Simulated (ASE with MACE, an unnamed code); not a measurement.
# Site preference of a vacancy of Ta in Σ17 (530)[001] symmetric tilt boundary in Ta with 14 % W, 10 of 10 solute atoms at the boundaries (72 atoms), part 2 of 3

At which site of Σ17 (530)[001] symmetric tilt boundary in Ta with 14 % W, 10 of 10 solute atoms at the boundaries (72 atoms) does a vacancy of Ta cost least, and what about the site decides it?

unnamed code; Kohn-Sham DFT, PBE, PAW (set soft_2), plane waves.

The cell: 62 Ta and 10 W. No spin–orbit coupling is included.

So far. Step 2 (Single point at the start): The r.m.s. force at the start is 0.31 eV/Å. Step 3 (Relaxation): The relaxation converged after 20 steps, 2.70 eV below its start, with a largest force component of 0.030 eV/Å.

## (4) Single point at the relaxed geometry

One more single point at the end of the walk gives the fuller output and checks the residual forces.

Contents of input.yaml:

```yaml
crystal:
  lattice:
    - [6.60282, 0.0, 0.0]
    - [-1.6507, 9.62518, 0.0]
    - [0.0, 0.0, 21.00894]
  atoms:
    - { symbol: Ta, position: [0.21465, 0.8579, 0.99289] }
    - { symbol: Ta, position: [0.39849, 0.61545, 0.01916] }
    - { symbol: W, position: [0.09543, 0.38648, 0.04571] }
    - { symbol: Ta, position: [0.28964, 0.15306, 0.07073] }
    - { symbol: Ta, position: [0.48564, 0.91561, 0.10235] }
    - { symbol: Ta, position: [0.17186, 0.6769, 0.12581] }
    [... 60 atom lines left out ...]
    - { symbol: Ta, position: [0.21028, 0.35501, 0.62174] }
    - { symbol: Ta, position: [0.89582, 0.11585, 0.59941] }
    - { symbol: Ta, position: [0.09776, 0.88109, 0.57081] }
    - { symbol: Ta, position: [0.78861, 0.6395, 0.5455] }
    - { symbol: W, position: [0.98252, 0.40984, 0.51759] }
    - { symbol: Ta, position: [0.17292, 0.17356, 0.49339] }
kpoints:
  mp_grid: { grid: [2, 2, 1] }
hamiltonian:
  xc: pbe
scf:
  occupations: { method: fermi_dirac, width: 0.1 }
output:
  forces: true
  stress: true
  populations: true
  dos:
    method: { smearing: { sigma: 0.08 } }
    de: 0.1
    projected:
      site_lists:
        Ta: [Ta]
        W: [W]
        lower_grain: [0, 1, 2, 3, 4, 5, 6, 7, 8, 9, 10, 11, 12, 13, 14, 15, 16, 17, 36, 37, 38, 39, 40, 41, 42, 43, 44, 45, 46, 47, 48, 49, 50, 51, 52, 53]
        upper_grain: [18, 19, 20, 21, 22, 23, 24, 25, 26, 27, 28, 29, 30, 31, 32, 33, 34, 35, 54, 55, 56, 57, 58, 59, 60, 61, 62, 63, 64, 65, 66, 67, 68, 69, 70, 71]
  eigenvalues: true
  write_density: true
  write_potential: true
  volumetric_format: npy
```

Run with:

```console
$ dft run input.yaml --threads 6 --pin off --max-ram 102400MiB --backend cuda --events-out ev --progress --plain --runs-dir out
```

Numbers of over 12 decimals in the logs are rounded to 6 here.

The log of the run:

```text
[...]
GPU FFT provider: cuFFT
GPU libraries: cuBLAS 13.8.2, cuFFT 12.4.0, cuSOLVER 12.3.4
Crystal: 72 atoms, lattice volume = 1335.188 Å³
Basis set: ecut = 420 eV, 26013 PW (Γ), exchange–correlation on 90×144×288 points (8 copies of the dense FFT grid, shifted against one another)
Bands: 568, of which v1, the nominal top of the filled ones, is band 473 counted from 1 (472 counted from 0)
Symmetry: 1 space group operations
[...]
k-points: 4
[...]
GPU buffer pool allocated for 466560 grid points (all kernels)
[...]
SCF iter   1: F=—  HF=-719640.455473 eV  |F-HF|=—  |Δ(HF+E_count)|=         —  Δρ=6.38e-3  dr2=4.62e0  ethr=1.77e-3  ⟨swp⟩=7.8  Hψ=9835  notcnv=0  defer=14
[...]
SCF iter   7: F=-719640.273364 eV  HF=-719640.273364 eV  |F-HF|=1.93e-8  |Δ(HF+E_count)|=   1.30e-7  Δρ=1.35e-6  dr2=3.69e-8  ethr=1.06e-11  ⟨swp⟩=16.8  Hψ=16497  notcnv=0
SCF 1 converged in 7 iterations: F = -719640.273364 eV  dr2 = 3.69e-8
[...]
SCF converged after 7 iterations
Free energy (F): -719640.273364 eV
[...]
Internal energy: -719637.890912 eV  (E = F + TS)
E sigma→0 (E₀):  -719639.082138 eV
Entropy (-TS):   -2.382452 eV (-33.090 meV/atom)
Fermi energy:    18.206405 eV
[...]
--- Forces (eV/Å), atoms counted from 1 ---
  atom   1  Ta     0.01120365    -0.00524013    -0.00166383
  atom   2  Ta     0.00805918     0.01387913     0.00029425
  atom   3  W     -0.00408996    -0.00543593    -0.01344479
  atom   4  Ta     0.01630324     0.00789198    -0.00743428
  atom   5  Ta     0.00569875     0.00465828     0.00404180
  atom   6  Ta    -0.00131806     0.00105641    -0.00385861
  atom   7  Ta    -0.01484272     0.00256731    -0.01881796
  atom   8  Ta    -0.00997809    -0.00984246    -0.00399668
  atom   9  Ta    -0.01237212     0.00246621     0.00289739
  atom  10  Ta     0.00790853     0.00126574     0.00534147
  atom  11  Ta    -0.00287091    -0.00170266     0.02058606
  atom  12  Ta     0.00432466    -0.00222439     0.00080153
  atom  13  Ta    -0.00420125     0.00824096    -0.01270189
  atom  14  Ta     0.02009274     0.00065461    -0.01812539
[...]
atom  71  W     -0.00181117    -0.02360453    -0.00897818
  atom  72  Ta    -0.01018897    -0.01011726     0.00314785
  max |Σ_I F_I| component: 4.06e-5 eV/Å
--- Stress (GPa, compression-positive) ---
       -5.762122      -0.173620      -0.104727
       -0.173619      -1.986344      -0.122208
       -0.104727      -0.122208      -1.693861
  P = ⅓ Tr σ = -3.1474 GPa (-31.474 kbar)
--- Band table (eV) ---
[...]
--- Löwdin populations: 72 sites ---
  site symbol       q [e]
     0     Ta     12.9363
     1     Ta     12.8647
     2      W     13.8676
[...]
71     Ta     12.9180
  spilling = 0.007362 (of n_electrons = 946.000000)
```

The job ended after 6.8 s (1 × NVIDIA H100 80GB HBM3 with 6 threads of AMD EPYC 7R13 (Zen 3), shared host; peak memory 2.5 GiB).

That memory is the host's; the program planned 19.6 GiB on the GPU.

Read from the output:

| Property | Result |
| --- | --- |
| free energy | -719640.2734 eV |
| free energy per atom | -9995.0038 eV/atom |
| SCF cycles | 7 |
| pressure | -3.147 GPa |
| r.m.s. force component | 0.00966 eV/Å |
| longest force | 0.03283 eV/Å |
| Fermi energy | 18.21 eV |
| levels partly filled by over 2 per cent | 114 |
| spilling of the projection | 0.007362 |

## (5) Vacancy of Ta, site Ta1

The site has 8 bonded neighbours (Ta7W) at 2.86 Å on average, in the lower grain. The change is made in the relaxed cell and the atoms are relaxed again.

Contents of input.yaml:

```yaml
crystal:
  lattice:
    - [6.60282, 0.0, 0.0]
    - [-1.6507, 9.62518, 0.0]
    - [0.0, 0.0, 21.00894]
  atoms:
    - { symbol: Ta, position: [0.39849, 0.61545, 0.01916] }
    - { symbol: W, position: [0.09543, 0.38648, 0.04571] }
    - { symbol: Ta, position: [0.28964, 0.15306, 0.07073] }
    - { symbol: Ta, position: [0.48564, 0.91561, 0.10235] }
    [... atom lines 5 to 71 left out ...]
kpoints:
  mp_grid: { grid: [2, 2, 1] }
hamiltonian:
  xc: pbe
scf:
  occupations: { method: fermi_dirac, width: 0.1 }
output:
  forces: true
  eigenvalues: true
relax:
  f_tol: 0.05
  max_steps: 90
```

The log of the run:

```text
[...]
GPU FFT provider: cuFFT
GPU libraries: cuBLAS 13.8.2, cuFFT 12.4.0, cuSOLVER 12.3.4
Crystal: 71 atoms, lattice volume = 1335.188 Å³
Basis set: ecut = 420 eV, 26013 PW (Γ), exchange–correlation on 90×144×288 points (8 copies of the dense FFT grid, shifted against one another)
Bands: 560, of which v1, the nominal top of the filled ones, is band 467 counted from 1 (466 counted from 0)
Symmetry: 1 space group operations
[...]
k-points: 4
[...]
GPU buffer pool allocated for 466560 grid points (all kernels)
[...]
SCF iter   1: F=—  HF=-709704.781029 eV  |F-HF|=—  |Δ(HF+E_count)|=         —  Δρ=6.85e-3  dr2=2.86e0  ethr=1.77e-3  ⟨swp⟩=8.5  Hψ=9649  notcnv=0  defer=7
[...]
SCF iter   6: F=-709704.542713 eV  HF=-709704.542720 eV  |F-HF|=7.58e-6  |Δ(HF+E_count)|=   1.37e-5  Δρ=2.69e-5  dr2=3.03e-5  ethr=6.70e-9  ⟨swp⟩=12.5  Hψ=8336  notcnv=0
SCF 1 converged in 6 iterations: F = -709704.542713 eV  dr2 = 3.03e-5
[...]
relax step   1: F+E_penalty+E_count = -709704.54271276 eV  Δ(F+E_penalty+E_count) = +0.000e0 eV  max|allowed force component| = 6.435e-1 eV/Å  Δτ_max = 0.0000 Å  (6 SCF iters, dr2 threshold 6.25e-5 eV, accepted)
[... from here on, the SCF cycles and remarks between the steps are left out ...]
relax step   2: F+E_penalty+E_count = -709704.72119438 eV  Δ(F+E_penalty+E_count) = -1.785e-1 eV  max|allowed force component| = 5.546e-1 eV/Å  Δτ_max = 0.1949 Å  (6 SCF iters, dr2 threshold 2.59e-5 eV, accepted)
relax step   3: F+E_penalty+E_count = -709704.87293489 eV  Δ(F+E_penalty+E_count) = -1.517e-1 eV  max|allowed force component| = 5.480e-1 eV/Å  Δτ_max = 0.0596 Å  (6 SCF iters, dr2 threshold 1.92e-5 eV, accepted)
relax step   4: F+E_penalty+E_count = -709705.01877260 eV  Δ(F+E_penalty+E_count) = -1.458e-1 eV  max|allowed force component| = 2.499e-1 eV/Å  Δτ_max = 0.2000 Å  (6 SCF iters, dr2 threshold 1.00e-4 eV, accepted)
relax step   5: F+E_penalty+E_count = -709705.10434751 eV  Δ(F+E_penalty+E_count) = -8.557e-2 eV  max|allowed force component| = 2.950e-1 eV/Å  Δτ_max = 0.2000 Å  (6 SCF iters, dr2 threshold 1.30e-5 eV, accepted)
relax step   6: F+E_penalty+E_count = -709705.18164607 eV  Δ(F+E_penalty+E_count) = -7.730e-2 eV  max|allowed force component| = 2.650e-1 eV/Å  Δτ_max = 0.1946 Å  (6 SCF iters, dr2 threshold 1.81e-5 eV, accepted)
relax step   7: F+E_penalty+E_count = -709705.26206682 eV  Δ(F+E_penalty+E_count) = -8.042e-2 eV  max|allowed force component| = 2.218e-1 eV/Å  Δτ_max = 0.1947 Å  (6 SCF iters, dr2 threshold 5.66e-5 eV, accepted)
relax step   8: F+E_penalty+E_count = -709705.31532868 eV  Δ(F+E_penalty+E_count) = -5.326e-2 eV  max|allowed force component| = 4.582e-1 eV/Å  Δτ_max = 0.1956 Å  (6 SCF iters, dr2 threshold 3.45e-5 eV, accepted)
relax step   9: F+E_penalty+E_count = -709705.35133908 eV  Δ(F+E_penalty+E_count) = -3.601e-2 eV  max|allowed force component| = 1.939e-1 eV/Å  Δτ_max = 0.1841 Å  (6 SCF iters, dr2 threshold 1.00e-4 eV, accepted)
relax step  10: F+E_penalty+E_count = -709705.36265905 eV  Δ(F+E_penalty+E_count) = -1.132e-2 eV  max|allowed force component| = 1.318e-1 eV/Å  Δτ_max = 0.0746 Å  (6 SCF iters, dr2 threshold 6.73e-6 eV, accepted)
relax step  11: F+E_penalty+E_count = -709705.35699198 eV  Δ(F+E_penalty+E_count) = +5.667e-3 eV  max|allowed force component| = 3.494e-1 eV/Å  Δτ_max = 0.2000 Å  (7 SCF iters, dr2 threshold 3.11e-6 eV, rejected (line search))
relax step  12: F+E_penalty+E_count = -709705.38378469 eV  Δ(F+E_penalty+E_count) = -2.113e-2 eV  max|allowed force component| = 8.237e-2 eV/Å  Δτ_max = 0.0923 Å  (8 SCF iters, accepted)
relax step  13: F+E_penalty+E_count = -709705.38529205 eV  Δ(F+E_penalty+E_count) = -1.507e-3 eV  max|allowed force component| = 1.326e-1 eV/Å  Δτ_max = 0.1000 Å  (6 SCF iters, dr2 threshold 2.65e-6 eV, accepted)
relax step  14: F+E_penalty+E_count = -709705.38921248 eV  Δ(F+E_penalty+E_count) = -3.920e-3 eV  max|allowed force component| = 4.941e-2 eV/Å  Δτ_max = 0.0131 Å  (6 SCF iters, dr2 threshold 6.87e-6 eV, accepted)
relax step  15: F+E_penalty+E_count = -709705.38921248 eV  Δ(F+E_penalty+E_count) = +1.863e-9 eV  max|allowed force component| = 4.941e-2 eV/Å  Δτ_max = 0.0000 Å  (6 SCF iters, accepted)
SCF converged after 6 iterations
Free energy (F): -709705.389212 eV
[...]
Internal energy: -709703.059019 eV  (E = F + TS)
E sigma→0 (E₀):  -709704.224116 eV
Entropy (-TS):   -2.330194 eV (-32.820 meV/atom)
Fermi energy:    17.926220 eV
[...]
--- Forces (eV/Å), atoms counted from 1 ---
  atom   1  Ta     0.00926919    -0.00679250    -0.00682974
  atom   2  W     -0.01257676    -0.00138843    -0.00386459
  atom   3  Ta    -0.00252092     0.00718257    -0.00450505
  atom   4  Ta     0.00289156     0.01021945    -0.00539802
  atom   5  Ta    -0.01072202    -0.00041066    -0.00075834
  atom   6  Ta     0.00973272     0.00021348    -0.01977943
  atom   7  Ta     0.00598525     0.00438409     0.00700701
  atom   8  Ta    -0.00750325     0.00225389    -0.00350511
  atom   9  Ta     0.00308840    -0.00021059    -0.00206668
  atom  10  Ta    -0.00256275     0.00391919    -0.00476516
  atom  11  Ta     0.00050742    -0.00457484     0.00177915
  atom  12  Ta     0.00208472    -0.00636758     0.00262913
  atom  13  Ta     0.00508058     0.00604756    -0.00929188
  atom  14  Ta     0.00189427    -0.00117625     0.00783004
[...]
atom  70  W     -0.01425981    -0.01060201     0.01347370
  atom  71  Ta    -0.00588296     0.00144346    -0.00199140
  max |Σ_I F_I| component: 3.41e-7 eV/Å
--- Band table (eV) ---
[...]
--- Relaxed structure (15 steps of the walk, 14 accepted, 0 SCFs on fresh bases) ---
  F+E_penalty+E_count = -709705.38921248 eV   max|allowed force component| = 4.941e-2 eV/Å
  atoms:
    - { symbol: Ta, position: [0.394775, 0.589802, 0.019126] }
    - { symbol: W, position: [0.101928, 0.361973, 0.044782] }
    - { symbol: Ta, position: [0.301287, 0.130183, 0.067387] }
    - { symbol: Ta, position: [0.482141, 0.890914, 0.098013] }
[...]
- { symbol: Ta, position: [0.176470, 0.188110, 0.493597] }
```

Elapsed: 37 s, on 1 × NVIDIA H100 80GB HBM3 with 6 threads; peak memory 1.5 GiB.

That memory is the host's; the program planned 19.5 GiB on the GPU.

The relaxation converged after 15 steps, 0.846 eV below its start, with a largest force component of 0.049 eV/Å.

The surroundings of the place of the removed atom, after relaxation: 10 atoms, nearest first, with positions taken from that point. Atoms keep their numbers of the cell before the removal, where the removed atom was number 1.

```
atom      x      y      z  distance (Å)
 W21   0.64  -0.40  -1.05          1.29
Ta56  -1.36   2.04  -0.80          2.58
Ta41  -1.51   0.32   2.15          2.65
 Ta5   1.71   0.32   2.21          2.81
Ta57  -1.86  -0.58  -2.04          2.82
Ta20   1.87   2.09  -0.87          2.94
Ta38  -1.62  -2.51   0.46          3.03
 Ta4   0.12   2.62   1.56          3.05
 Ta2   1.63  -2.58   0.55          3.10
Ta37   3.17  -0.26   0.00          3.19
```

The largest move is 1.40 Å, by W21.

## (6) Vacancy of Ta, site Ta63

The site has 8 bonded neighbours (Ta8) at 2.88 Å on average, in the upper grain. 

Input and log are left out; they have the form of those shown for this kind of step.

Wall time 33 s (1 × NVIDIA H100 80GB HBM3 with 6 threads of AMD EPYC 7R13 (Zen 3), shared host); peak memory 1.5 GiB; 85 s of CPU time.

That memory is the host's; the program planned 19.5 GiB on the GPU.

The relaxation converged after 13 steps, 0.926 eV below its start, with a largest force component of 0.038 eV/Å.

The surroundings of the place of the removed atom, after relaxation: 13 atoms, nearest first, with positions taken from that point. Atoms keep their numbers of the cell before the removal, where the removed atom was number 63.

```
atom      x      y      z  distance (Å)
Ta59   0.84  -0.05   1.70          1.90
Ta31  -1.34   0.31  -2.08          2.49
Ta62  -1.02   2.29   1.18          2.77
Ta67   1.82   0.30  -2.14          2.82
Ta64   1.56  -2.46  -0.22          2.92
Ta66   0.38   2.57  -1.41          2.95
Ta28  -1.69  -2.45  -0.14          2.98
Ta23  -2.30   0.03   2.30          3.26
Ta27   3.28  -0.19  -0.01          3.29
Ta27  -3.32  -0.19  -0.01          3.33
Ta68   0.16  -2.01  -2.68          3.36
Ta26   2.31   2.29   1.19          3.47
Ta60  -0.63  -2.32   2.55          3.50
```

The largest move is 0.77 Å, by Ta59.

## (7) Vacancy of Ta, site Ta50

The site has 9 bonded neighbours (Ta8W) at 2.90 Å on average, in the lower grain. 

Input and log are left out; they have the form of those shown for this kind of step.

It took 22 s on 1 × NVIDIA H100 80GB HBM3 with 6 threads of AMD EPYC 7R13 (Zen 3), shared host; peak memory 1.5 GiB; 61 s of CPU time.

That memory is the host's; the program planned 19.5 GiB on the GPU.

The relaxation converged after 9 steps, 0.882 eV below its start, with a largest force component of 0.046 eV/Å.

The surroundings of the place of the removed atom, after relaxation: 10 atoms, nearest first, with positions taken from that point. Atoms keep their numbers of the cell before the removal, where the removed atom was number 50.

```
atom      x      y      z  distance (Å)
Ta46   0.92  -0.19  -1.96          2.17
Ta18  -1.28  -0.23   1.83          2.24
Ta49   1.53   2.40   0.08          2.85
Ta51   0.57  -2.50   1.34          2.89
Ta13  -1.76   2.31   0.00          2.90
Ta47  -0.84  -2.50  -1.30          2.94
Ta14   3.01   0.06   0.01          3.01
 W54   2.00  -0.29   2.28          3.04
Ta10  -2.18  -0.22  -2.16          3.08
Ta53   0.25   1.99   2.55          3.25
```

The largest move is 0.49 Å, by Ta46.

## (8) Vacancy of Ta, site Ta56

The site has 10 bonded neighbours (Ta9W) at 2.97 Å on average, in the upper grain. 

Input and log are left out; they have the form of those shown for this kind of step.

Wall time 36 s (1 × NVIDIA H100 80GB HBM3 with 6 threads of AMD EPYC 7R13 (Zen 3), shared host); peak memory 1.5 GiB.

That memory is the host's; the program planned 19.5 GiB on the GPU.

The relaxation converged after 14 steps, 0.493 eV below its start, with a largest force component of 0.0091 eV/Å.

The surroundings of the place of the removed atom, after relaxation: 12 atoms, nearest first, with positions taken from that point. Atoms keep their numbers of the cell before the removal, where the removed atom was number 56.

```
atom      x      y      z  distance (Å)
Ta55  -1.53   2.02  -0.25          2.54
 W19   1.70   2.06  -0.24          2.68
 Ta4   1.55   0.40   2.24          2.75
Ta40  -1.68   0.38   2.25          2.83
 Ta1   1.42  -2.35   0.76          2.85
Ta60  -1.11  -0.52  -2.76          3.02
Ta37  -1.86  -2.44   0.81          3.17
Ta59   0.48   1.89  -2.60          3.25
  W3  -0.06   2.68   1.85          3.26
Ta20   3.30  -0.20  -0.10          3.30
Ta20  -3.31  -0.20  -0.10          3.31
Ta57  -0.47  -2.98  -1.43          3.34
```

The largest move is 0.46 Å, by Ta60.

## (9) Vacancy of Ta, site Ta44

The site has 9 bonded neighbours (Ta9) at 2.89 Å on average, in the lower grain. 

Input and log are left out; they have the form of those shown for this kind of step.

It took 29 s on 1 × NVIDIA H100 80GB HBM3 with 6 threads of AMD EPYC 7R13 (Zen 3), shared host; peak memory 1.5 GiB; 73 s of CPU time.

That memory is the host's; the program planned 19.5 GiB on the GPU.

The relaxation converged after 11 steps, 1.04 eV below its start, with a largest force component of 0.045 eV/Å.

The surroundings of the place of the removed atom, after relaxation: 12 atoms, nearest first, with positions taken from that point. Atoms keep their numbers of the cell before the removal, where the removed atom was number 44.

```
atom      x      y      z  distance (Å)
Ta48   0.79   0.37   1.59          1.81
 Ta4  -1.41  -0.17  -2.10          2.54
 Ta9  -1.14  -2.00   1.09          2.55
Ta40   1.75  -0.16  -2.18          2.79
 Ta5   0.24  -2.49  -1.42          2.88
 Ta7  -1.57   2.47  -0.36          2.95
Ta43   1.55   2.51  -0.45          2.98
Ta12  -2.23   0.42   2.19          3.15
Ta45   2.19  -2.05   1.16          3.22
 Ta8   3.26   0.26  -0.08          3.27
 Ta8  -3.34   0.26  -0.08          3.35
 W39   0.11   2.06  -2.77          3.45
```

The largest move is 0.86 Å, by Ta48.

## (10) Vacancy of Ta, site Ta70

The site has 9 bonded neighbours (Ta6W3) at 2.89 Å on average, in the upper grain. 

Input and log are left out; they have the form of those shown for this kind of step.

It took 21 s on 1 × NVIDIA H100 80GB HBM3 with 6 threads of AMD EPYC 7R13 (Zen 3), shared host; peak memory 1.5 GiB; 54 s of CPU time.

That memory is the host's; the program planned 19.5 GiB on the GPU.

The relaxation converged after 8 steps, 0.454 eV below its start, with a largest force component of 0.047 eV/Å.

[end of part 2 of 3]

[Logs are printed without paths, hosts, clocks, repeated set-up lines and the standing remarks that a program may print on its own settings, such as how far it seeks lower states.]

[Hosts, paths, dates, database ids (printed as entryN), source tags and the programs' standing remarks are cut or masked in the printed files.]
